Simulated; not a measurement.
# PbS2 (model cell, started as rutile): a soft mode frozen in

Wanted: the energy along a soft mode of PbS2 (model cell, started as rutile) and the structure at the end.

Calculated with an electronic-structure code; DFT PBEsol, scalar-relativistic, plane waves, PAW.

Report form: the programs' logs are mostly left out.

The structure was built from a prototype and need not be the compound's stable phase.

### 1. The structure

The structure is tetragonal, space group P4_2/mnm (No. 136). Conventional cell: a = 6.281 Å, b = 6.281 Å, c = 3.977 Å, α = 90.00°, β = 90.00°, γ = 90.00°. Nearest to Pb lie 6 S at 2.64 to 2.71 Å. S has 3 Pb at 2.64 to 2.71 Å nearest. Farther neighbours and most contacts between anions are not listed.

### 2. The dispersion

The cell comes from relaxations at this level that are not shown. Stability and thermal properties need the whole zone. Linear response on a 2×2×4 q mesh gives force constants as far as a supercell of that size would.

input.yaml reads:

```yaml
crystal:
  lattice:
    - [6.2811235934, 0.0, 0.0]
    - [0.0, 6.2811235934, 0.0]
    - [0.0, 0.0, 3.9771181291]
  atoms:
    - { symbol: Pb, position: [0.0, 0.0, 0.0] }
    - { symbol: Pb, position: [0.5, 0.5, 0.5] }
    - { symbol: S, position: [0.3051114232, 0.3051114232, 0.0] }
    - { symbol: S, position: [0.6948885768, 0.6948885768, 0.0] }
    - { symbol: S, position: [0.8051114232, 0.1948885768, 0.5] }
    - { symbol: S, position: [0.1948885768, 0.8051114232, 0.5] }
kpoints:
  mp_grid: { grid: [6, 6, 8] }
hamiltonian:
  xc: pbesol
scf:
  occupations: { method: gaussian, width: 0.01 }
output:
  eigenvalues: true
phonons:
  method: dfpt
  qmesh: [2, 2, 4]
  temperatures: { t_max: 1000, t_step: 50 }
  qpath:
    path:
      - [[0.0, 0.0, 0.0], [0.0, 0.5, 0.0], [0.5, 0.5, 0.0], [0.0, 0.0, 0.0], [0.0, 0.0, 0.5], [0.0, 0.5, 0.5], [0.5, 0.5, 0.5], [0.0, 0.0, 0.5]]
      - [[0.0, 0.5, 0.0], [0.0, 0.5, 0.5]]
      - [[0.5, 0.5, 0.0], [0.5, 0.5, 0.5]]
    npoints: 10
```

Run with:

```console
> dft run input.yaml --threads 8 --pin off --max-ram 14336MiB --backend cpu --events-out ev --progress --plain --runs-dir out
```

Elapsed: 10 min, on 8 threads of Arm Neoverse N1, shared host; peak memory 2.3 GiB; 80 min of CPU time.

This step gave:

| Quantity | Value |
| --- | --- |
| gap on the k-mesh | 0.1696 eV |
| volume per atom | 26.15 Å³ |
| sum-rule residual before enforcement | 3.84e-5 eV/Å² |
| lowest frequency on the path | -92.02 cm⁻¹ |
| point group | 4/mmm |
| highest frequency on the path or at a solved wavevector | 298.1 cm⁻¹ |
| highest optical mode at the zone centre (no LO-TO term) | 298.1 cm⁻¹ |
| lowest optical zone-centre mode | -83.01 cm⁻¹ |
| lowest mode on the q mesh (acoustic modes at Γ apart) | -91.17 cm⁻¹ |

Frequencies (cm⁻¹) solved at each irreducible wavevector; negative means imaginary. Frequencies by wavevector, by row:

```
q in reciprocal lattice units  star  mode 1  mode 2  mode 3  mode 4  mode 16  mode 17  mode 18
                        0 0 0     1     -83     -83   -81.9   -61.9    248.2    276.8    298.1
                     0 0 0.25     2   -86.5   -85.8   -85.8   -55.9    249.9    278.1    297.1
                     0 0 -0.5     1   -85.1   -85.1     -83     -83    250.5    290.6    290.6
                     0 -0.5 0     2   -80.5   -80.5   -59.1   -59.1      237    289.8    289.8
                  0 -0.5 0.25     4   -80.2   -80.2   -68.5   -68.5    250.8    291.6    291.6
                  0 -0.5 -0.5     2   -85.9   -85.9   -65.6   -65.6    254.2    292.9    292.9
                  -0.5 -0.5 0     1   -91.2   -91.2   -88.9   -88.9    242.3    282.2    282.2
               -0.5 -0.5 0.25     2   -87.4   -87.4     -81     -81    233.6    289.7    289.7
               -0.5 -0.5 -0.5     1   -83.7   -83.7   -62.3   -62.3    244.3    293.3    293.3
```

Interpolated from a 2×2×4 q mesh, without the LO-TO term. The phonon branches at the labelled points (cm⁻¹):

```
    point  branch 1  branch 2  branch 3  branch 4  branch 15  branch 16  branch 17  branch 18
        Γ       -83       -83       -82       -62        242        248        277        298
  halfway       -85       -80       -72       -59        240        244        281        296
        X       -80       -80       -59       -59        237        237        290        290
  halfway       -87       -87       -74       -74        239        239        286        286
        M       -91       -91       -89       -89        242        242        282        282
  halfway       -88       -81       -75       -65        241        242        281        293
        Γ       -83       -83       -82       -62        242        248        277        298
  halfway       -86       -86       -86       -56        236        250        278        297
        Z       -85       -85       -83       -83        250        250        291        291
  halfway       -86       -86       -74       -74        250        250        292        292
        R       -86       -86       -66       -66        254        254        293        293
  halfway       -85       -85       -64       -64        246        246        293        293
        A       -84       -84       -62       -62        244        244        293        293
  halfway       -88       -83       -73       -66        246        254        292        293
        Z       -85       -85       -83       -83        250        250        291        291
jump to X       -80       -80       -59       -59        237        237        290        290
  halfway       -80       -80       -69       -69        251        251        292        292
        R       -86       -86       -66       -66        254        254        293        293
jump to M       -91       -91       -89       -89        242        242        282        282
  halfway       -87       -87       -81       -81        234        234        290        290
        A       -84       -84       -62       -62        244        244        293        293
```

Symmetry leaves 9 wavevectors to solve. The lowest mode among them, the acoustic zeros apart, lies at q = (-0.5, -0.5, 0) and is imaginary, 91.2i cm⁻¹, so the energy falls along it.

### 3. The mode frozen in, largest atomic shift 0 Å

The mode followed lies at q = (-0.5, -0.5, 0) with frequency 88.9i cm⁻¹ and is 2-fold degenerate, one of the unstable modes though not the softest. At small amplitude the distorted cell has space group no. 55 by a symmetry search on the positions. The undistorted cell that holds it gives the zero of energy on the same k mesh.

System of this step: PbS2 (model cell, started as rutile). It takes space group P4_2/mnm (No. 136, tetragonal). Conventional cell: a = 6.281 Å, b = 6.281 Å, c = 3.977 Å, α = 90.00°, β = 90.00°, γ = 90.00°. Nearest to Pb lie 6 S at 2.64 to 2.71 Å. Nearest to S lie 3 Pb at 2.64 to 2.71 Å. Farther neighbours and most contacts between anions are not listed.

input.yaml reads:

```yaml
crystal:
  lattice:
    - [0.0, 0.0, -3.9771181291]
    - [-6.2811235934, -6.2811235934, 0.0]
    - [-6.2811235934, 6.2811235934, 0.0]
  atoms:
    - { symbol: Pb, position: [0.0, 0.5, 0.5] }
    - { symbol: Pb, position: [0.0, 0.0, 0.0] }
    - { symbol: Pb, position: [0.5, 0.0, 0.5] }
    - { symbol: Pb, position: [0.5, 0.5, 0.0] }
    - { symbol: S, position: [0.0, 0.1948885768, 0.5] }
    - { symbol: S, position: [0.0, 0.6948885768, 0.0] }
    - { symbol: S, position: [0.0, 0.8051114232, 0.5] }
    - { symbol: S, position: [0.0, 0.3051114232, 0.0] }
    - { symbol: S, position: [0.5, 0.0, 0.1948885768] }
    - { symbol: S, position: [0.5, 0.5, 0.6948885768] }
    - { symbol: S, position: [0.5, 0.0, 0.8051114232] }
    - { symbol: S, position: [0.5, 0.5, 0.3051114232] }
kpoints:
  mp_grid: { grid: [8, 4, 4] }
hamiltonian:
  xc: pbesol
scf:
  occupations: { method: gaussian, width: 0.01 }
output:
  forces: true
  stress: true
  eigenvalues: true
```

Run time: 8.8 s. Hardware: 8 threads; peak memory 1.4 GiB; 66 s of CPU time.

Numbers from this step:

```
pressure                         : -0.04065 GPa
gap on the k-mesh                : 0.01810 eV
energy from the undistorted cell : 0 meV/atom
```

The run ends at a pressure of -0.04 GPa, with forces up to 0.011 eV/Å.

### 4. The mode frozen in, largest atomic shift 0.45 Å

The atoms are moved along the unstable eigenvector, the largest shift by 0.45 Å, with the cell fixed.

input.yaml reads:

```yaml
crystal:
  lattice:
    - [0.0, 0.0, -3.9771181291]
    - [-6.2811235934, -6.2811235934, 0.0]
    - [-6.2811235934, 6.2811235934, 0.0]
  atoms:
    - { symbol: Pb, position: [0.0, 0.5, 0.5] }
    - { symbol: Pb, position: [0.0, 0.0, 0.0] }
    - { symbol: Pb, position: [0.5, 0.0, 0.5] }
    - { symbol: Pb, position: [0.5, 0.5, 0.0] }
    - { symbol: S, position: [0.0, 0.1948885768, 0.5506594158] }
    - { symbol: S, position: [0.0, 0.6948885768, -0.0506594158] }
    - { symbol: S, position: [0.0, 0.8051114232, 0.4493405842] }
    - { symbol: S, position: [0.0, 0.3051114232, 0.0506594158] }
    - { symbol: S, position: [0.5, 0.0449938663, 0.1948885768] }
    - { symbol: S, position: [0.5, 0.4550061337, 0.6948885768] }
    - { symbol: S, position: [0.5, -0.0449938663, 0.8051114232] }
    - { symbol: S, position: [0.5, 0.5449938663, 0.3051114232] }
kpoints:
  mp_grid: { grid: [8, 4, 4] }
hamiltonian:
  xc: pbesol
scf:
  occupations: { method: gaussian, width: 0.01 }
output:
  forces: true
  stress: true
  eigenvalues: true
```

Run time: 13 s. Hardware: 8 threads; peak memory 1.6 GiB.

Numbers from this step:

```
pressure                         : -0.8683 GPa
gap on the k-mesh                : 0 eV
energy from the undistorted cell : -25.63 meV/atom
```

The energy, extrapolated to zero smearing, is -25.63 meV/atom against the undistorted cell.

The run ends at a pressure of -0.87 GPa, with forces up to 0.093 eV/Å.

### 5. Energy along the mode, all amplitudes (two of the runs are shown above)

An imaginary frequency means negative curvature, so the energy should fall and then rise again as anharmonic terms take over.

This step gave:

| Item | Value |
| --- | --- |
| depth at the lowest point sampled | 25.63 meV/atom |
| largest atomic shift at that point | 0.45 Å |

Table of energy from the parent by largest atomic shift:

```
largest atomic shift (Å)  energy from the parent (meV/atom)
                   0.000                                  0
                   0.040                             -0.554
                   0.080                              -2.04
                   0.140                              -5.47
                   0.220                              -11.2
                   0.320                              -19.1
                   0.450                              -25.6
                   0.600                              -22.4
```

Displacement at unit largest shift by atom:

```
atom   x (Å)   y (Å)  z (Å)   size
 Pb1   0.000   0.000  0.000  0.000
 Pb2   0.000   0.000  0.000  0.000
 Pb3   0.000   0.000  0.000  0.000
 Pb4   0.000   0.000  0.000  0.000
  S5  -0.707   0.707  0.000  1.000
  S6   0.707  -0.707  0.000  1.000
  S7   0.707  -0.707  0.000  1.000
  S8  -0.707   0.707  0.000  1.000
  S9  -0.628  -0.628  0.000  0.888
 S10   0.628   0.628  0.000  0.888
 S11   0.628   0.628  0.000  0.888
 S12  -0.628  -0.628  0.000  0.888
```

The lowest of the steps tried is at 0.45 Å, 25.6 meV/atom below the parent; the bottom of the well need not coincide with a step.

### 6. Relaxation from the frozen mode

Starting from the lowest point found, all atoms and the cell are let go, so that strain and other modes of the same symmetry can join in.

input.yaml: that of step 4 with these lines changed.

```diff
@@ -28 +28,10 @@
   eigenvalues: true
+  write_density: true
+  write_potential: true
+  elf: true
+  volumetric_format: npy
+relax:
+  adjacent_minimum: "off"
+  f_tol: 0.002
+  max_steps: 120
+  cell: { stress_tol: 0.03 }
```

Wall time 2.2 min (8 threads); peak memory 1.6 GiB; 17 min of CPU time.

Relaxation path:

```
step  energy less that of the first step (eV)  largest force component (eV/Å)  pressure (GPa)  volume (Å³)
   1                                   0.0000                          0.0688           -0.87       313.81
   2                                  -0.0291                          0.0444            0.95       302.50
   3                                  -0.0459                          0.0533            0.10       306.97
   4                                  -0.0482                          0.0156            0.01       307.10
   5                                  -0.0490                          0.0039           -0.02       306.89
   6                                  -0.0491                          0.0027            0.00       306.84
   7                                  -0.0491                          0.0009            0.00       306.87
  8*                                  -0.0486                          0.0009            0.00       306.87
```

Relaxation steps marked * repeat the geometry before them on a plane-wave basis chosen anew for their cell, so energy and pressure can jump there.

The run keeps the 8 symmetry operations that it works with, so distortions that break them were not tested.

```
     cell as run  before  after  change
           a (Å)   3.977  3.985  +0.2 %
           b (Å)   8.883  8.813  -0.8 %
           c (Å)   8.883  8.739  -1.6 %
volume (Å³/atom)   26.15  25.57  -2.2 %
```

The atoms that moved most (Å, as changes of fractional coordinates times the final cell):

```
atom      dx      dy     dz  length
 S12  -0.100  -0.100  0.000   0.142
 S11   0.100   0.100  0.000   0.142
 S10   0.100   0.100  0.000   0.142
  S9  -0.100  -0.100  0.000   0.142
```

The relaxed structure:

```cif
data_structure
_symmetry_space_group_name_H-M 'P 1'
_symmetry_Int_Tables_number 1
_cell_length_a 3.9846
_cell_length_b 8.8125
_cell_length_c 8.7390
_cell_angle_alpha 90.000
_cell_angle_beta 90.000
_cell_angle_gamma 90.000
_cell_volume 306.87
loop_
_atom_site_label
_atom_site_type_symbol
_atom_site_fract_x
_atom_site_fract_y
_atom_site_fract_z
_atom_site_occupancy
Pb1 Pb 0.00000 0.50000 0.50000 1
Pb2 Pb 0.00000 0.00000 0.00000 1
Pb3 Pb 0.50000 0.00000 0.50000 1
Pb4 Pb 0.50000 0.50000 0.00000 1
S5 S 0.00000 0.19484 0.55078 1
S6 S 0.00000 0.69484 0.94922 1
S7 S 0.00000 0.80516 0.44922 1
S8 S 0.00000 0.30516 0.05078 1
S9 S 0.50000 0.06109 0.19489 1
S10 S 0.50000 0.43891 0.69489 1
S11 S 0.50000 0.93891 0.80511 1
S12 S 0.50000 0.56109 0.30511 1
```

Numbers from this step:

| Quantity | Value |
| --- | --- |
| pressure | -8.21e-4 GPa |
| volume per atom | 25.57 Å³ |

Electrostatic potential energy in the bc plane at fractional x = 0.000, with atoms of Pb and S within 0.2 Å of it. With pseudopotentials it is smooth inside the atoms' cores, unlike the true potential.

Ten even steps from '_' (-33 eV) to '@' (12 eV), each cell a mean:
```
::__..##%%%%**--==**%%@@@@@@%%--__::..::##%%==__..
__..==%%@@@@@@%%%%@@@@@@@@@@%%==__..__::##%%##::__
==**##%%@@@@@@@@@@@@@@@@@@@@@@**--..::++%%@@%%##++
%%%%@@@@@@@@@@@@@@@@@@@@@@@@@@@@##**##%%@@@@@@%%%%
@@@@@@@@@@@@@@@@@@@@@@@@@@@@@@@@@@@@@@@@@@@@@@@@@@
@@@@@@@@@@@@@@@@@@@@@@@@@@@@@@@@@@@@@@@@@@@@@@@@@@
@@@@@@@@@@@@@@@@@@@@@@@@@@@@@@@@@@@@@@@@@@@@@@@@@@
@@@@@@@@%%%%@@@@@@@@@@@@%%@@@@@@@@@@@@@@@@@@@@@@@@
@@@@%%**==--**%%@@@@%%######%%%%@@@@@@@@@@@@@@@@@@
@@@@##::____..**%%%%**--....==##@@@@@@@@@@@@@@@@@@
@@%%**....::__++%%##::________++%%@@%%##**##%%@@@@
@@@@##::____..**%%##..__--::__--%%%%++..__::**%%@@
@@@@%%**==--**%%%%##..__::..__==%%##::__::__--%%@@
@@@@@@@@%%%%@@@@@@%%==..____::##%%##--__::__==%%@@
@@@@@@@@@@@@@@@@@@@@##**==++##%%@@%%**::..--**%%@@
@@@@@@@@@@@@@@@@@@@@@@%%%%%%%%@@@@@@%%##**##%%@@@@
@@@@@@@@@@@@@@@@@@@@@@@@@@@@@@@@@@@@@@@@@@@@@@@@@@
@@@@@@@@@@@@@@@@@@@@@@@@@@@@@@@@@@@@@@@@@@@@@@@@@@
@@@@@@@@@@@@@@@@@@@@@@@@@@@@@@@@@@@@@@@@@@@@@@@@@@
%%@@@@@@@@@@@@%%%%@@@@@@@@@@@@@@@@@@@@@@@@@@@@@@@@
####%%@@@@%%**====**%%@@@@@@@@@@@@@@@@@@@@@@%%%%##
..--**%%%%**..____::##@@@@@@@@@@@@@@@@@@@@@@##==::
____::##%%++__::::__**%%@@@@@@%%##**##%%@@%%++____
--....**%%**..____::##@@@@@@%%**::__..++%%%%==__::
```
Columns run along b (8.8 Å; values clipped at the 3rd and 97th percentile), rows up along c (8.7 Å). Atoms in or near the plane, at fractional coordinates: Pb at (0.50, 0.50), Pb at (0.00, 0.00), S at (0.19, 0.55), S at (0.69, 0.95), S at (0.81, 0.45), S at (0.31, 0.05).

ELF in the bc plane at fractional x = 0.000, with atoms of Pb and S within 0.2 Å of it. It is the smooth field of the valence electrons, not physical close to the nuclei.

Ten even steps from '_' (0.00) to '@' (0.92), each cell a mean:
```
__..----==%%@@@@@@%%**::__::**%%==__--%%%%------__
::----::--**%%@@%%##==..__::**%%++::==%%##--::----
------::..--++**++==..____..**%%@@%%@@@@**::..::--
::::..______......________..==%%@@@@@@%%==..__..::
____________________________..++%%%%%%++..________
________....__________________..--==--..__________
____..==####++::__________________________________
__..++%%@@@@%%++..____........____________________
__--##@@@@@@@@##--....::----::......::====--..____
..==##%%**++%%%%++::::--------::::--**%%%%##==..__
..==####..__**@@**::--::....------**%%@@@@%%##==..
..--##%%++==%%@@**----..____::----##@@%%##%%%%++..
__::**%%@@@@@@%%++----..____::----##%%==__==%%**::
__..==##%%@@%%**--::----::----::--##%%++::++%%**::
____..--++**++--....--------::..::**@@@@%%@@%%**::
________......______..::::::..__..==%%@@@@@@%%==..
__________________________________..++%%%%%%++::__
______________....__________________..--==--..____
__________::++####++..____________________________
....____..++%%@@@@%%++..______________________....
--::....--%%@@@@@@@@##--______..--====::......::--
------::==%%%%++**%%%%==..__..==##%%%%**--::::----
..::--::++@@**....**##==....--##%%@@@@%%**------..
____----++@@%%++++%%##--....++%%%%##%%@@##----::__
```
Columns run along b (8.8 Å), rows up along c (8.7 Å). Atoms in or near the plane, at fractional coordinates: Pb at (0.50, 0.50), Pb at (0.00, 0.00), S at (0.19, 0.55), S at (0.69, 0.95), S at (0.81, 0.45), S at (0.31, 0.05).

Valence density in the bc plane at fractional x = 0.000, with atoms of Pb and S within 0.2 Å of it. It is the smooth field of the valence electrons, not physical close to the nuclei.

Ten steps, logarithmic in the rise over the least value, from '0' (0.02 × 1e0 e/Å³) to '9' (9.27 × 1e0 e/Å³), each cell a mean:
```
9863234554311134534543479
7642122332110134544532357
4321001111000124555432234
2110000000000012344311112
0000000000000001222100000
0000000000000000000000000
0001111000000000000000000
0012332110011100000000000
0124554321123321000000000
1235555432356542111222110
1245435433578864223444321
1235555433689974334555421
1134554323589974345435431
0112332212467753235545431
0001111001234432234555421
0000000000112211113443210
0000000000000000001222100
0000000000000000000000000
0000001111000000000000000
1100112332100000000000001
3221134554210000000000123
6532245555321011222111245
8753345335421113444322468
9863345555421124555433479
```
Columns run along b (8.8 Å), rows up along c (8.7 Å). Atoms in or near the plane, at fractional coordinates: Pb at (0.50, 0.50), Pb at (0.00, 0.00), S at (0.19, 0.55), S at (0.69, 0.95), S at (0.81, 0.45), S at (0.31, 0.05).

The distorted start has space group Pbam; the relaxation ends in Pbam.

### 7. The phases reached

The phases reached along the modes that were followed are set side by side.

Energies are those of the first relaxation, on the mesh of the frozen mode; space group, volume and gap are those of the last relaxation. Phases, by row:

```
               mode frozen in  space group  energy from parent (meV/atom)  volume (Å³/atom)  gap on mesh (eV)  lowest zone-centre optical mode (cm⁻¹)  largest shift (Å)
                       parent     P4_2/mnm                              0             26.15              0.17                                       –                  –
q = (-0.5, -0.5, 0), 91i cm⁻¹         Pmma                         -23.23              25.9                 0                                       –              0.507
q = (-0.5, -0.5, 0), 91i cm⁻¹       P4_2/m                         -35.02              26.4             0.082                                       –              0.681
q = (-0.5, -0.5, 0), 91i cm⁻¹       P4_2/m                         -35.02              26.4             0.081                                       –              0.681
q = (-0.5, -0.5, 0), 89i cm⁻¹         Pbam                         -29.67             25.57                 0                                       –              0.538
```

### 8. Results

| Quantity | Value |
| --- | --- |
| unstable mode of the parent | q = (-0.5, -0.5, 0), 89i cm⁻¹ |
| depth at the lowest point sampled | 25.6 meV/atom |
| largest atomic shift at that point | 0.45 Å |
| space group reached (within 0.01 Å) | Pbam |
| energy gained over the parent (first relaxation, on the mesh of the frozen mode) | 29.7 meV/atom |
| volume per atom, phase reached | 25.6 Å³ |

Along this mode the structure falls into Pbam, 29.7 meV/atom below the parent. At the parent's cell the well is 25.63 meV/atom deep on the steps tried, with its lowest point at a shift of 0.45 Å. Relaxing atoms and cell changes the gain by +4.05 meV/atom against the lowest step (energies at zero smearing). The modes of the phase reached were not computed on this path. Of the 4 patterns followed to their end from this parent, this one ends 5.35 meV/atom above the lowest, P4_2/m. Each path keeps the symmetry of its pattern, so a lower phase may lie along a pattern not tried. Where the field response was not run the interpolation lacks the dipole term, so the LO-TO splitting is missing from branches, density of states and sums. Spin-orbit coupling is left out, which can matter for the heavy elements here. The starting cell was built on a prototype and not taken from a measurement, so the phase need not exist.

[Logs are printed without paths, hosts, clocks, repeated set-up lines and the standing remarks that a program may print on its own settings, such as how far it seeks lower states.]

[Hosts, paths, dates, database ids (printed as entryN), source tags and the programs' standing remarks are cut or masked in the printed files.]
